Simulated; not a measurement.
# (AgCl)1(AgBr)3 [001] superlattice, started as rocksalt type: phonon inputs changed, part 2 of 2

Which inputs matter for the phonons of (AgCl)1(AgBr)3 [001] superlattice, started as rocksalt type, and which break the run?

DFT PBEsol, scalar-relativistic, plane waves, PAW.

So far. Step 2 (Linear response at the zone centre): Before it was imposed, the acoustic sum rule was missed by 5.9e-5 eV/Å² and the charge sum rule by 0.037 e. The charge miss is large and points to the mesh or the basis. The lowest optical mode is real, 22.0 cm⁻¹.

The structure was built from a prototype and need not be the compound's stable phase.

## 3. Test: looser force threshold

The change under test: looser force threshold. Small displacements give small forces, which a loose threshold can swamp. Against the base run the input also has finite displacements, to which this key belongs, in place of linear response, in the unit cell, no field response, no Raman tensors and a cap on SCF iterations.

Input file input.yaml:

```yaml
crystal:
  lattice:
    - [2.8169074734, 2.8169074734, 0.0]
    - [-2.8169074734, 2.8169074734, 0.0]
    - [0.0, 0.0, 11.2039535623]
  atoms:
    - { symbol: Ag, position: [0.0, 0.0, 0.0] }
    - { symbol: Ag, position: [0.5, 0.5, 0.2431112271] }
    - { symbol: Ag, position: [0.0, 0.0, 0.5] }
    - { symbol: Ag, position: [0.5, 0.5, 0.7568887729] }
    - { symbol: Br, position: [1.0, 0.0, 0.2454759791] }
    - { symbol: Br, position: [0.5, 0.5, 0.5] }
    - { symbol: Br, position: [1.0, 0.0, 0.7545240209] }
    - { symbol: Cl, position: [0.5, 0.5, 0.0] }
kpoints:
  mp_grid: { grid: [8, 8, 4] }
hamiltonian:
  xc: pbesol
scf:
  occupations: { method: fixed }
  max_iter: 50
output:
  eigenvalues: true
phonons:
  method: fd
  supercell: [1, 1, 1]
  dr2_threshold: 0.0001
  amplitude: 0.002
```

The run is started by

```bash
$ dft run input.yaml --threads 8 --pin off --max-ram 14336MiB --backend cpu --events-out ev --progress --plain --runs-dir out
```

Numbers of over 12 decimals in the logs are rounded to 6 here.

The log of the run:

```text
Warning: phonons.dr2_threshold = 1e-4 eV is looser than this run's default, which is 1e-7 eV or tighter. The error in the forces grows as the threshold's square root, so leave the key out unless less accurate forces are enough
[...]
Crystal: 8 atoms, lattice volume = 177.806 Å³
Basis set: ecut = 420 eV, 3485 PW (Γ), exchange–correlation on 54×54×150 points (8 copies of the dense FFT grid, shifted against one another)
Bands: 63, of which v1, the nominal top of the filled ones, is band 52 counted from 1 (51 counted from 0)
Symmetry: 16 space group operations
k-points: 45 of 256
[...]
SCF iter   1: F=—  HF=-39361.558049 eV  |F-HF|=—  |Δ(HF+E_count)|=         —  Δρ=6.54e-3  dr2=7.85e-2  ethr=1.77e-3  ⟨swp⟩=5.2  Hψ=8828  notcnv=0  defer=374
[...]
SCF iter   6: F=-39361.536041 eV  HF=-39361.536040 eV  |F-HF|=2.47e-7  |Δ(HF+E_count)|=   6.95e-6  Δρ=1.39e-5  dr2=3.32e-7  ethr=5.69e-9  ⟨swp⟩=11.9  Hψ=19102  notcnv=0
SCF 1 converged in 6 iterations: F = -39361.536041 eV  dr2 = 3.32e-7
[...]
Symmetry: 2 space group operations
k-points: 78 of 256 (time reversal used)
[...]
iter 1 solved again at ethr=3.31e-8 eV; its pass at ethr=3.10e-3 eV (dr2=3.45e-5 eV) is discarded
[...]
SCF iter   2: F=-39361.536037 eV  HF=-39361.536038 eV  |F-HF|=9.41e-7  |Δ(HF+E_count)|=   1.17e-5  Δρ=2.89e-5  dr2=1.50e-6  ethr=7.69e-9  ⟨swp⟩=5.3  Hψ=19211  notcnv=0
SCF 2 converged in 2 iterations: F = -39361.536037 eV  dr2 = 1.50e-6
[...]
SCF iter   2: F=-39361.536036 eV  HF=-39361.536037 eV  |F-HF|=9.70e-7  |Δ(HF+E_count)|=   1.18e-5  Δρ=2.79e-5  dr2=1.54e-6  ethr=7.37e-9  ⟨swp⟩=5.4  Hψ=19905  notcnv=0
SCF 3 converged in 2 iterations: F = -39361.536036 eV  dr2 = 1.54e-6
[...]
SCF iter   2: F=-39361.536037 eV  HF=-39361.536037 eV  |F-HF|=3.08e-7  |Δ(HF+E_count)|=   1.30e-5  Δρ=2.08e-5  dr2=8.20e-7  ethr=3.70e-9  ⟨swp⟩=5.0  Hψ=18855  notcnv=0
SCF 4 converged in 2 iterations: F = -39361.536037 eV  dr2 = 8.20e-7
[...]
SCF iter   2: F=-39361.536036 eV  HF=-39361.536036 eV  |F-HF|=2.79e-8  |Δ(HF+E_count)|=   1.35e-5  Δρ=1.53e-5  dr2=4.57e-7  ethr=1.60e-9  ⟨swp⟩=5.0  Hψ=18867  notcnv=0
SCF 5 converged in 2 iterations: F = -39361.536036 eV  dr2 = 4.57e-7
[...]
SCF iter   2: F=-39361.536035 eV  HF=-39361.536035 eV  |F-HF|=2.34e-8  |Δ(HF+E_count)|=   1.33e-5  Δρ=1.55e-5  dr2=4.53e-7  ethr=1.67e-9  ⟨swp⟩=5.0  Hψ=18911  notcnv=0
SCF 6 converged in 2 iterations: F = -39361.536035 eV  dr2 = 4.53e-7
[...]
SCF iter   2: F=-39361.536035 eV  HF=-39361.536035 eV  |F-HF|=2.32e-7  |Δ(HF+E_count)|=   1.40e-5  Δρ=1.30e-5  dr2=3.00e-7  ethr=1.02e-9  ⟨swp⟩=5.0  Hψ=18825  notcnv=0
SCF 7 converged in 2 iterations: F = -39361.536035 eV  dr2 = 3.00e-7
[...]
SCF iter   2: F=-39361.536036 eV  HF=-39361.536037 eV  |F-HF|=9.30e-7  |Δ(HF+E_count)|=   1.21e-5  Δρ=2.80e-5  dr2=1.49e-6  ethr=7.65e-9  ⟨swp⟩=5.3  Hψ=19673  notcnv=0
SCF 8 converged in 2 iterations: F = -39361.536036 eV  dr2 = 1.49e-6
[...]
SCF iter   2: F=-39361.536037 eV  HF=-39361.536037 eV  |F-HF|=6.17e-8  |Δ(HF+E_count)|=   1.31e-5  Δρ=1.75e-5  dr2=5.08e-7  ethr=1.99e-9  ⟨swp⟩=5.0  Hψ=18676  notcnv=0
SCF 9 converged in 2 iterations: F = -39361.536037 eV  dr2 = 5.08e-7
SCF converged after 6 iterations
Free energy (F): -39361.536041 eV
[...]
Internal energy: -39361.536041 eV  (E = F + TS)
E sigma→0 (E₀):  -39361.536041 eV
Fermi energy:    8.798076 eV
[...]
--- Forces (eV/Å), atoms counted from 1 ---
  atom   1  Ag     0.00000000    -0.00000000     0.00000000
  atom   2  Ag     0.00000000     0.00000000    -0.00040451
  atom   3  Ag     0.00000000    -0.00000000     0.00000000
  atom   4  Ag     0.00000000     0.00000000     0.00040451
  atom   5  Br     0.00000000     0.00000000    -0.00001006
  atom   6  Br     0.00000000     0.00000000     0.00000000
  atom   7  Br     0.00000000     0.00000000     0.00001006
  atom   8  Cl     0.00000000    -0.00000000     0.00000000
  max |Σ_I F_I| component: 5.08e-21 eV/Å
--- Band table (eV; the first three rows and the last of 45) ---
  k-point 0: bands = [... 48 lower, 6.8170, 6.8170, 6.9884, 7.0336, 9.2583, 10.2553, 11.8771, 12.2061, ... 7 higher]
  k-point 1: bands = [... 48 lower, 6.8037, 6.8037, 6.9435, 7.0010, 9.6159, 10.4078, 11.4394, 11.6939, ... 7 higher]
  k-point 2: bands = [... 48 lower, 6.7774, 6.7860, 6.8622, 6.9486, 10.3892, 10.5925, 10.7593, 11.0694, ... 7 higher]
  k-point 44: bands = [... 48 lower, 6.7387, 6.7943, 6.8196, 7.0987, 10.9808, 10.9815, 11.1268, 11.5778, ... 7 higher]
--- Phonons: 8 displaced members + reference (amplitude 0.002 Å, Σ member SCF iterations 16) ---
  symmetry images taken by strict's conditions (phonons.symmetry_images: auto; settled by no image being taken that strict refuses)
  ASR residual: 6.382e-1 → 0.000e0 eV/Å²; symmetrization residual: 1.052e-1 eV/Å²
  largest component of a force at the reference: 4.0e-4 eV/Å
[...]
density of states and harmonic sums: on the 16×16×6 q-mesh, interpolated from the force constants of a 1×1×1 supercell (no non-analytic term)
  largest difference from the sums on the solved wave vectors: F 3.16e-1 eV, S 5.74e-4 and C_V 2.58e-4 eV/K
  zero-point energy: 0.111162 eV/cell   skipped modes (ω ≤ 0): 3   left out of the sums: 8.14e-5 of the cell's modes: C_V's classical limit lies that fraction below 3 k_B per atom; for a crystal, a wire or a layer, F and S can be off by more, and a phonons.interpolated_qmesh denser along its periods is the remedy for the sampling
```

Run time: 26 s. Hardware: 8 threads of Intel Xeon Platinum 8375C at 2.90GHz (Ice Lake), shared host; peak memory 1.3 GiB; 3.3 min of CPU time.

The run finished. A setting was moved off its sound value on purpose, so it serves as a test and not as the result.

The fault put into the input: a force threshold too loose for the displacement.

## 4. Test: spin polarisation on

The change under test: spin polarisation on. A non-magnetic cell should fall back to the same result. Against the base run the input also has no field response, no Raman tensors and Gaussian smearing of 0.05 eV.

Edit input.yaml of step 3 so:

```diff
@@ -6,3 +6,3 @@
   atoms:
-    - { symbol: Ag, position: [0.0, 0.0, 0.0] }
+    - { symbol: Ag, position: [0.0, 0.0, 0.0], spin: 1.0 }
     - { symbol: Ag, position: [0.5, 0.5, 0.2431112271] }
@@ -19,10 +19,9 @@
 scf:
-  occupations: { method: fixed }
-  max_iter: 50
+  occupations: { method: gaussian, width: 0.05 }
 output:
   eigenvalues: true
+  populations: true
+magnetization:
+  spin_polarized: true
 phonons:
-  method: fd
-  supercell: [1, 1, 1]
-  dr2_threshold: 0.0001
-  amplitude: 0.002
+  method: dfpt
```

The log of the run:

```text
zone centre: on kpoints.mp_grid the ground state, and the responses unless they are solved on pairs of k-points, stand on 63 of the mesh's 256 k-points, reduced under 4 symmetry operations, with k and −k counted as one. Each operation leaves every solved displacement unchanged or reverses it
[...]
Crystal: 8 atoms, lattice volume = 177.806 Å³
Basis set: ecut = 420 eV, 3485 PW (Γ), exchange–correlation on 54×54×150 points (8 copies of the dense FFT grid, shifted against one another)
Bands: 63, of which v1, the nominal top of the filled ones, is band 52 counted from 1 (51 counted from 0)
Symmetry: 16 space group operations
[...]
k-points: 45 of 256
[...]
Starting moments: Σ|m| = 1 μB on 1 of 8 sites
[...]
SCF 1 converged in 13 iterations: F = -39361.536041 eV  dr2 = 4.26e-10
[...]
k-points: 63 of 256 (irreducible under 4 space group operations, time reversal used)
[...]
Stability of the state it starts from, as read at its close in the collinear treatment: not read negative (Ritz values of 1 − χ₀K, real part plus size of imaginary part, from 0.86 to 0.93, by its mixing steps under the symmetry group of the SCF that read it); its run was given moments
[...]
SCF iter   1: F=—  HF=-39361.536032 eV  |F-HF|=—  |Δ(HF+E_count)|=         —  Δρ=4.00e-7 (↑4.00e-7 ↓4.00e-7)  dr2=8.99e-10  dr2_m=0.00e0  M=0.000 μB ∫|m|=0.000 μB  β_m=0.30  ethr=1.12e-7  ⟨swp⟩=4.0  Hψ=27483  notcnv=0
eigensolver tolerance schedule: the retry pair's looser diagonalisation over-reported the residual by 129327.00 of it (diagonalisation noise at an unbounded share of the residual, at the tolerance the schedule requests for it); recorded, not acted on — ethr = c·dr2/N_el stays at c = 1.0e-1
[...]
spin=Collinear: Resta preconditioning applied to the charge; magnetization (m = ρ↑ − ρ↓) channel mixes plain (no charge-response kernel on spin).
SCF iter   2: F=—  HF=-39361.536041 eV  |F-HF|=—  |Δ(HF+E_count)|=   8.31e-6  Δρ=1.75e-7 (↑1.75e-7 ↓1.75e-7)  dr2=2.57e-10  dr2_m=0.00e0  M=0.000 μB ∫|m|=0.000 μB  β_m=0.29  ethr=1.00e-12  ⟨swp⟩=4.4  Hψ=12751  notcnv=0
[...]
SCF iter   5: F=-39361.536041 eV  HF=-39361.536041 eV  |F-HF|=7.28e-12  |Δ(HF+E_count)|=  7.28e-12  Δρ=1.77e-8 (↑1.77e-8 ↓1.77e-8)  dr2=1.97e-12  dr2_m=0.00e0  M=0.000 μB ∫|m|=0.000 μB  ethr=1.00e-12  ⟨swp⟩=7.7  Hψ=17538  notcnv=0
SCF 2 converged in 5 iterations: F = -39361.536041 eV  dr2 = 1.97e-12
[...]
SCF converged after 5 iterations
Magnetization: 0.0000 μB (52.0000 up, 52.0000 down)
Absolute magnetization: 0.0000 μB (∫|ρ↑−ρ↓|)
[...]
Per-site moments (μB) at R_I (Å): [(0.0, 1.134499), (0.0, 1.123570), (0.0, 1.161974), (0.0, 1.123570), (0.0, 1.134499), (0.0, 1.161974), (0.0, 1.134499), (0.0, 1.123570)]
Free energy (F): -39361.536041 eV
[...]
Internal energy: -39361.536041 eV  (E = F + TS)
E sigma→0 (E₀):  -39361.536041 eV
Fermi energy:    9.030000 eV
[...]
--- Band table (eV; the first three rows and the last of 126) ---
  k-point 0 ↑: bands = [... 48 lower, 6.8170, 6.8170, 6.9881, 7.0336, 9.2581, 10.2553, 11.8770, 12.2061, ... 7 higher]
  k-point 1 ↑: bands = [... 48 lower, 6.8037, 6.8037, 6.9433, 7.0010, 9.6158, 10.4078, 11.4393, 11.6939, ... 7 higher]
  k-point 2 ↑: bands = [... 48 lower, 6.7774, 6.7857, 6.8620, 6.9486, 10.3891, 10.5924, 10.7592, 11.0694, ... 7 higher]
  k-point 62 ↓: bands = [... 48 lower, 6.7386, 6.7940, 6.8194, 7.0987, 10.9807, 10.9816, 11.1267, 11.5779, ... 7 higher]
[...]
ASR residual: 5.396e-5 → 0.000e0 eV/Å²; symmetrization residual: 2.760e-5 eV/Å²
[...]
non-analytic LO–TO correction: not included (Born effective charges unavailable; polar crystals: no LO–TO splitting at Γ)
--- Löwdin populations: 8 sites ---
  site symbol       q [e]    m [muB]
     0     Ag     18.4680     0.0000
     1     Ag     18.4950     0.0000
     2     Ag     18.5055     0.0000
     3     Ag     18.4950     0.0000
     4     Br      7.3770     0.0000
     5     Br      7.3898     0.0000
     6     Br      7.3770     0.0000
     7     Cl      7.4921     0.0000
  spilling = 0.003850 (of n_electrons = 104.000000)
```

The job ended after 2.9 min (8 threads; peak memory 3.5 GiB; 22 min of CPU time).

This step gave:

```
gap by spin                          : 0.4602, 0.4602 eV
sum-rule residual before enforcement : 5.40e-5 eV/Å²
```

Without the LO-TO term. Patterns of degenerate modes are one choice out of their space. Modes at Γ, with each element's share of the kinetic energy:

```
mode  frequency (cm⁻¹)  symmetry  Ag %  Br %  Cl %
   1               0.0  acoustic    61    34     5
   2               0.0  acoustic    61    34     5
   3               0.0  acoustic    61    34     5
   4              22.0        Eu    82    12     6
   5              22.0        Eu    82    12     6
   6              22.2        Eg    65    35     0
   7              22.2        Eg    65    35     0
   8              28.8        Eu    73    26     1
   9              28.8        Eu    73    26     1
  10              45.9       A2u    84    15     2
  11              76.9       A1g    98     2     0
  12              81.1       A2u    78    19     2
  13              86.5        Eu    30    21    48
  14              86.5        Eu    30    21    48
  15              92.8       A2u    41    59     0
  16             104.4        Eu    29    51    20
  17             104.4        Eu    29    51    20
  18             107.0        Eg    35    65     0
  19             107.0        Eg    35    65     0
  20             114.5       A1g     2    98     0
  21             118.0        Eu    25    55    20
  22             118.0        Eu    25    55    20
  23             129.7       A2u    28    60    12
  24             168.8       A2u     7    14    79
```

With spin polarisation on the modes at Γ move by less than 0.1 cm⁻¹.

## 5. Results

* highest optical mode at the zone centre (no LO-TO term), base: 169 cm⁻¹
* lowest optical zone-centre mode, base: 22.0 cm⁻¹
* highest optical mode at the zone centre (no LO-TO term), spin polarisation on: 169 cm⁻¹
* lowest optical zone-centre mode, spin polarisation on: 22.0 cm⁻¹

Of the tests that ran, the largest move (36.7 cm⁻¹) comes with looser force threshold. With finite displacements and looser force threshold in place of linear response, the modes at Γ move by up to 36.7 cm⁻¹, and the result is not to be trusted. With spin polarisation on the modes at Γ move by less than 0.1 cm⁻¹. With the field response the log warns that the k mesh is coarse for the force constants too, so the frequencies may not be converged. The starting cell was built on a prototype and not taken from a measurement, so the phase need not exist. These are harmonic frequencies at zero temperature: anharmonic shifts, linewidths and thermal expansion are left out.

[Logs are printed without paths, hosts, clocks, repeated set-up lines and the standing remarks that a program may print on its own settings, such as how far it seeks lower states.]

[Hosts, paths, dates, database ids (printed as entryN), source tags and the programs' standing remarks are cut or masked in the printed files.]
